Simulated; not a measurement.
Records of electronic-structure calculations.

```json
{"subject": "Stack of 1T-CdCl2 under Al2STe, shifted by two thirds of the diagonal in a perpendicular field", "lattice_ang": [[3.7688, -0.0, 0.0], [-1.8844, 3.2638, 0.0], [0.0, 0.0, 28.8881]], "atoms": [["Cl", 0.6667, 0.3333, 0.3115], ["Cd", 1.0, 1.0, 0.3617], ["Cl", 0.3333, 0.6667, 0.4116], ["Te", 1.0, 1.0, 0.5181], ["Al", 0.6667, 0.3333, 0.567], ["Al", 0.6667, 0.3333, 0.6554], ["S", 1.0, 1.0, 0.6885]], "method": "plane-wave DFT, PBEsol-D3(BJ), built-in PAW (and 1 further level or step)", "program": "unnamed code", "settings_of_one_run": "cutoff 420 eV, 12×12×1 k-mesh, smearing width 0.05 eV, 2 layers, stack of 1T-CdCl2 under Al2STe, shifted by two thirds of the diagonal", "cost": "9 runs, 5.1 min in all on 4 threads of Arm Neoverse V1, shared host (the runs of this entry)", "notes": "The program’s warnings: xc potential rough in thin density. Semilocal functionals give gaps that are too small, and excitons are not included. Spin-orbit coupling is left out, which matters for the bands of elements this heavy.", "results": {"gap_without_field": "0.859 eV", "ionisation_energy_upper_face": "4.91 eV", "electron_affinity_upper_face": "4.05 eV", "step_between_the_vacuum_levels": "0.190 eV", "equivalent_conductor_thickness_atoms_held": "10.9 Å"}}
```

[Logs are printed without paths, hosts, clocks, repeated set-up lines and the standing remarks that a program may print on its own settings, such as how far it seeks lower states.]

[Hosts, paths, dates, database ids (printed as entryN), source tags and the programs' standing remarks are cut or masked in the printed files.]

[Maps of the electrostatic potential energy from the program leave out the sawtooth potential of an applied field or a dipole correction, so their vacuum need not be flat; planar profiles and work functions include it.]
